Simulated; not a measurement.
# Gap series from Ru(0001) / 4.75 Å vacuum / Ru(0001), part 2 of 2

The current across several gaps between the same faces, first Ru(0001) / 4.75 Å vacuum / Ru(0001).

unnamed code; plane-wave DFT, LDA, PAW files; density and current solved under bias between two reservoirs (Landauer), atoms on ideal sites.

So far, I/V at the lowest positive bias, per cell (G₀): step 2 (gap of 4.75 Å) 0.131.

### Step 3. The sweep at 6.5 Å, gap 6.5 A, plane to plane

The electrodes are moved to 6.5 Å; the physical settings stay.

The cell differs from the one that the last finished run ended in (c 65.851 → 67.601 Å).

Input file input.yaml:

```yaml
crystal:
  lattice:
    - [2.7058, 0.0, 0.0]
    - [-1.3529, 2.3432915376, 0.0]
    - [0.0, 0.0, 67.6009]
  atoms:
    - { symbol: Ru, position: [0.3333333333, 0.6666666667, 0.1035489172] }
    - { symbol: Ru, position: [0.6666666667, 0.3333333333, 0.1352193536] }
    - { symbol: Ru, position: [0.3333333333, 0.6666666667, 0.1668897899] }
    - { symbol: Ru, position: [0.6666666667, 0.3333333333, 0.1985602263] }
    - { symbol: Ru, position: [0.3333333333, 0.6666666667, 0.2302306626] }
    - { symbol: Ru, position: [0.6666666667, 0.3333333333, 0.2619010989] }
    - { symbol: Ru, position: [0.3333333333, 0.6666666667, 0.2935715353] }
    - { symbol: Ru, position: [0.6666666667, 0.3333333333, 0.3252419716] }
    - { symbol: Ru, position: [0.3333333333, 0.6666666667, 0.356912408] }
    - { symbol: Ru, position: [0.6666666667, 0.3333333333, 0.3885828443] }
    - { symbol: Ru, position: [0.3333333333, 0.6666666667, 0.4202532807] }
    - { symbol: Ru, position: [0.6666666667, 0.3333333333, 0.451923717] }
    - { symbol: Ru, position: [0.6666666667, 0.3333333333, 0.548076283] }
    - { symbol: Ru, position: [0.3333333333, 0.6666666667, 0.5797467193] }
    - { symbol: Ru, position: [0.6666666667, 0.3333333333, 0.6114171557] }
    - { symbol: Ru, position: [0.3333333333, 0.6666666667, 0.643087592] }
    - { symbol: Ru, position: [0.6666666667, 0.3333333333, 0.6747580284] }
    - { symbol: Ru, position: [0.3333333333, 0.6666666667, 0.7064284647] }
    - { symbol: Ru, position: [0.6666666667, 0.3333333333, 0.7380989011] }
    - { symbol: Ru, position: [0.3333333333, 0.6666666667, 0.7697693374] }
    - { symbol: Ru, position: [0.6666666667, 0.3333333333, 0.8014397737] }
    - { symbol: Ru, position: [0.3333333333, 0.6666666667, 0.8331102101] }
    - { symbol: Ru, position: [0.6666666667, 0.3333333333, 0.8647806464] }
    - { symbol: Ru, position: [0.3333333333, 0.6666666667, 0.8964510828] }
kpoints:
  mp_grid: { grid: [8, 8, 1] }
hamiltonian:
  xc: lda
scf:
  occupations: { method: fermi_dirac, width: 0.1 }
  max_iter: 80
output:
  current_voltage:
    leads: [[5, 7], [17, 19]]
    bias: [0.6]
    kmesh: [18, 18]
    de: 0.036
    electrode_ends: [11, 12]
  write_potential: true
  write_density: true
  volumetric_format: npy
```

Command:

```console
dft run input.yaml --threads 4 --pin off --max-ram 15360MiB --backend cpu --events-out ev --progress --plain --runs-dir out
```

Numbers of over 12 decimals in the logs are rounded to 6 here.

The log of the run:

```text
[...]
Crystal: 24 atoms, lattice volume = 428.622 Å³
Basis set: ecut = 420 eV, 8499 PW (Γ)
Bands: 231, of which v1, the nominal top of the filled ones, is band 192 counted from 1 (191 counted from 0)
Symmetry: 12 space group operations
[...]
k-points: 10 of 64 (time reversal used)
[...]
k-point 9: bands = [... 188 lower, 17.0163, 17.0187, 17.0311, 17.0333, 17.2838, 17.2838, 17.3198, 17.3199, ... 35 higher]
--- Current–voltage curve ---
[...]
electrodes : end at 30.55 and 37.05 Å
  density    : 412 bands, filled at a thermal energy of 1.000e-1 eV; current at 300 K
[...]
+0.6     3.8916e-7           3.6023e-7            3.9818e-7      7.3175e-11     +0.597           6.52e-3           57.6   10
  At 0 V the conductance is 8.1124e-7 S, 1.2795e13 S/m².
[key lines of the parts left out:]
SCF converged after 9 iterations
Free energy (F): -138193.782752 eV
Fermi energy:    16.354028 eV
```

Wall time 4.4 min (4 threads of Intel Xeon Platinum 8375C at 2.90GHz (Ice Lake), shared host); peak memory 4.4 GiB; 15 min of CPU time.

Numbers from this step:

```
free energy                               : -138193.7828 eV
energy at zero smearing                   : -138193.4181 eV
Fermi energy                              : 16.35 eV
conductance at 0 V                        : 1.28e13 S/m²
conductance at 0 V per cell               : 0.01047 G₀
current at 0.6 V                          : 3.89e-7 A
voltage drop at 0.6 V                     : 0.5968 V
I/V at the lowest positive bias, per cell : 0.008371 G₀
```

Cell area 6.340 Å². Current through one cell, I against bias:

```
bias (V)  current through one cell, I (nA)
   0.000                                 0
   0.600                               389
```

I/V at 0.6 V is 0.008371 G0 per cell, against 0.1314 at 4.75 Å. The conductance at 0 V is 1.3 times that: the 0 V transmission averaged over ±0.3 eV is 0.015; the step from there to 0.0084 is the change of the transmission under bias.

### Step 4. The sweep at 3.25 Å, gap 3.25 A, plane to plane

The gap changes to 3.25 Å.

The cell differs from the one that the last finished run ended in (c 67.601 → 64.351 Å).

Input file input.yaml:

```yaml
crystal:
  lattice:
    - [2.7058, 0.0, 0.0]
    - [-1.3529, 2.3432915376, 0.0]
    - [0.0, 0.0, 64.3509]
  atoms:
    - { symbol: Ru, position: [0.3333333333, 0.6666666667, 0.1087785874] }
    - { symbol: Ru, position: [0.6666666667, 0.3333333333, 0.1420485184] }
    - { symbol: Ru, position: [0.3333333333, 0.6666666667, 0.1753184493] }
    - { symbol: Ru, position: [0.6666666667, 0.3333333333, 0.2085883803] }
    - { symbol: Ru, position: [0.3333333333, 0.6666666667, 0.2418583112] }
    - { symbol: Ru, position: [0.6666666667, 0.3333333333, 0.2751282422] }
    - { symbol: Ru, position: [0.3333333333, 0.6666666667, 0.3083981731] }
    - { symbol: Ru, position: [0.6666666667, 0.3333333333, 0.3416681041] }
    - { symbol: Ru, position: [0.3333333333, 0.6666666667, 0.3749380351] }
    - { symbol: Ru, position: [0.6666666667, 0.3333333333, 0.408207966] }
    - { symbol: Ru, position: [0.3333333333, 0.6666666667, 0.441477897] }
    - { symbol: Ru, position: [0.6666666667, 0.3333333333, 0.4747478279] }
    - { symbol: Ru, position: [0.6666666667, 0.3333333333, 0.5252521721] }
    - { symbol: Ru, position: [0.3333333333, 0.6666666667, 0.558522103] }
    - { symbol: Ru, position: [0.6666666667, 0.3333333333, 0.591792034] }
    - { symbol: Ru, position: [0.3333333333, 0.6666666667, 0.6250619649] }
    - { symbol: Ru, position: [0.6666666667, 0.3333333333, 0.6583318959] }
    - { symbol: Ru, position: [0.3333333333, 0.6666666667, 0.6916018269] }
    - { symbol: Ru, position: [0.6666666667, 0.3333333333, 0.7248717578] }
    - { symbol: Ru, position: [0.3333333333, 0.6666666667, 0.7581416888] }
    - { symbol: Ru, position: [0.6666666667, 0.3333333333, 0.7914116197] }
    - { symbol: Ru, position: [0.3333333333, 0.6666666667, 0.8246815507] }
    - { symbol: Ru, position: [0.6666666667, 0.3333333333, 0.8579514816] }
    - { symbol: Ru, position: [0.3333333333, 0.6666666667, 0.8912214126] }
kpoints:
  mp_grid: { grid: [8, 8, 1] }
hamiltonian:
  xc: lda
scf:
  occupations: { method: fermi_dirac, width: 0.1 }
  max_iter: 80
output:
  current_voltage:
    leads: [[5, 7], [17, 19]]
    bias: [0.6]
    kmesh: [18, 18]
    de: 0.036
    electrode_ends: [11, 12]
  write_potential: true
  write_density: true
  volumetric_format: npy
```

The log of the run:

```text
[...]
Crystal: 24 atoms, lattice volume = 408.015 Å³
Basis set: ecut = 420 eV, 8069 PW (Γ)
Bands: 231, of which v1, the nominal top of the filled ones, is band 192 counted from 1 (191 counted from 0)
Symmetry: 12 space group operations
[...]
k-points: 10 of 64 (time reversal used)
[...]
k-point 2: bands = [... 188 lower, 16.6527, 16.7219, 16.7239, 16.8272, 16.8308, 16.9531, 16.9557, 16.9614, ... 35 higher]
  k-point 9: bands = [... 188 lower, 17.9426, 18.1130, 18.1153, 18.3580, 18.3702, 18.3874, 18.4025, 18.4265, ... 35 higher]
--- Current–voltage curve ---
[...]
electrodes : end at 30.55 and 33.80 Å
  density    : 408 bands, filled at a thermal energy of 1.000e-1 eV; current at 300 K
[...]
At 0 V the conductance is 3.1807e-5 S, 5.0166e14 S/m².
[key lines of the parts left out:]
SCF converged after 10 iterations
Free energy (F): -138194.678133 eV
Fermi energy:    17.443357 eV
```

The job ended after 4.4 min (4 threads; peak memory 4.2 GiB; 14 min of CPU time).

Numbers from this step:

- free energy: -138194.6781 eV
- energy at zero smearing: -138194.3345 eV
- Fermi energy: 17.44 eV
- conductance at 0 V: 5.02e14 S/m²
- conductance at 0 V per cell: 0.4105 G₀
- current at 0.6 V: 1.59e-5 A
- voltage drop at 0.6 V: 0.4180 V
- I/V at the lowest positive bias, per cell: 0.3410 G₀

Cell area 6.340 Å². Table of current through one cell, I by bias:

```
bias (V)  current through one cell, I (μA)
   0.000                                 0
   0.600                              15.9
```

I/V at 0.6 V is 0.3410 G0 per cell, against 0.008371 at 6.5 Å.

By hand for the two widest gaps: β = ln(0.131/0.00837) / (6.5 − 4.75) Å = 1.57 Å⁻¹, and ħ²β²/8m = 0.9525 eV Å² × β² = 2.36 eV.

### Step 5. The ladder

Times are for 4 threads of Intel Xeon Platinum 8375C at 2.90GHz (Ice Lake), shared host. The runs compared:

```
no.  gap (A, plane to plane)  I/V at the lowest positive bias, per cell (G₀)  current at 0.6 V (A)     time  memory (GiB)
  1                     3.25                                          0.3410               1.59e-5  4.4 min           4.2
  2                     4.75                                          0.1314               6.11e-6  4.6 min           4.5
  3                      6.5                                        0.008371               3.89e-7  4.4 min           4.4
```

The runs together. Transmission per spin at 0 V, zone mean against energy, zero at the Fermi level:

```
energy (eV)   3.25   4.75      6.5
     -0.288  0.349  0.144   0.0221
     -0.252  0.328  0.155   0.0329
     -0.216  0.351  0.167   0.0197
     -0.180  0.422  0.144   0.0160
     -0.144  0.447  0.147   0.0129
     -0.108  0.419  0.210   0.0111
     -0.072  0.415  0.196   0.0111
     -0.036  0.443  0.173  0.00843
      0.000  0.404  0.166   0.0168
      0.036  0.395  0.180  0.00928
      0.072  0.354  0.181  0.00798
      0.108  0.368  0.164  0.00731
      0.144  0.384  0.169  0.00563
      0.180  0.398  0.118   0.0177
      0.216  0.420  0.110   0.0143
      0.252  0.390  0.116   0.0206
      0.288  0.423  0.109   0.0176
```

### Step 6. Outcome

```yaml
i_v_at_0p6_v_gap_3p25_a: 0.3410 G0 per cell
i_v_at_0p6_v_gap_4p75_a: 0.1314 G0 per cell
i_v_at_0p6_v_gap_6p5_a: 0.008371 G0 per cell
decay_constant_beta_over_all_gaps: 1.15 Å⁻¹
decay_constant_beta_between_the_two_widest_gaps: 1.57 Å⁻¹
apparent_barrier_2beta_2_8m_from_the_widest_gaps: 2.36 eV
```

In words: Between the two widest gaps the current (at 0.6 V) falls by a factor of 4.8 per ångström (β = 1.6 Å⁻¹), an apparent barrier of 2.4 eV. The gaps are counted from plane to plane of nuclei. Over all gaps β is 1.2 Å⁻¹, lower, since the current saturates towards contact (0.34 G0 per cell at 3.25 Å). That is far under a work function; overlap of the surface potentials can't be assumed to explain it, and resonant states of the two faces may carry the current. The conductance at 0 V is 1.3 times I/V at 4.75 Å and 1.3 times I/V at 6.5 Å. At 6.5 Å the 0 V transmission averaged over ±0.3 eV is 0.015; the step from there to 0.0084 is the change of the transmission under bias. The decay is taken from the current. At 0.6 V the share of the bias that falls between the cuts in the two leads rises from 70 % at 3.25 Å to 99.5 % at 6.5 Å. On every other k-point the current at 6.5 Å differs by up to 7.4 % (at 0.6 V), a sign, though no proof, that the mesh serves.

[Logs are printed without paths, hosts, clocks, repeated set-up lines and the standing remarks that a program may print on its own settings, such as how far it seeks lower states.]

[Hosts, paths, dates, database ids (printed as entryN), source tags and the programs' standing remarks are cut or masked in the printed files.]
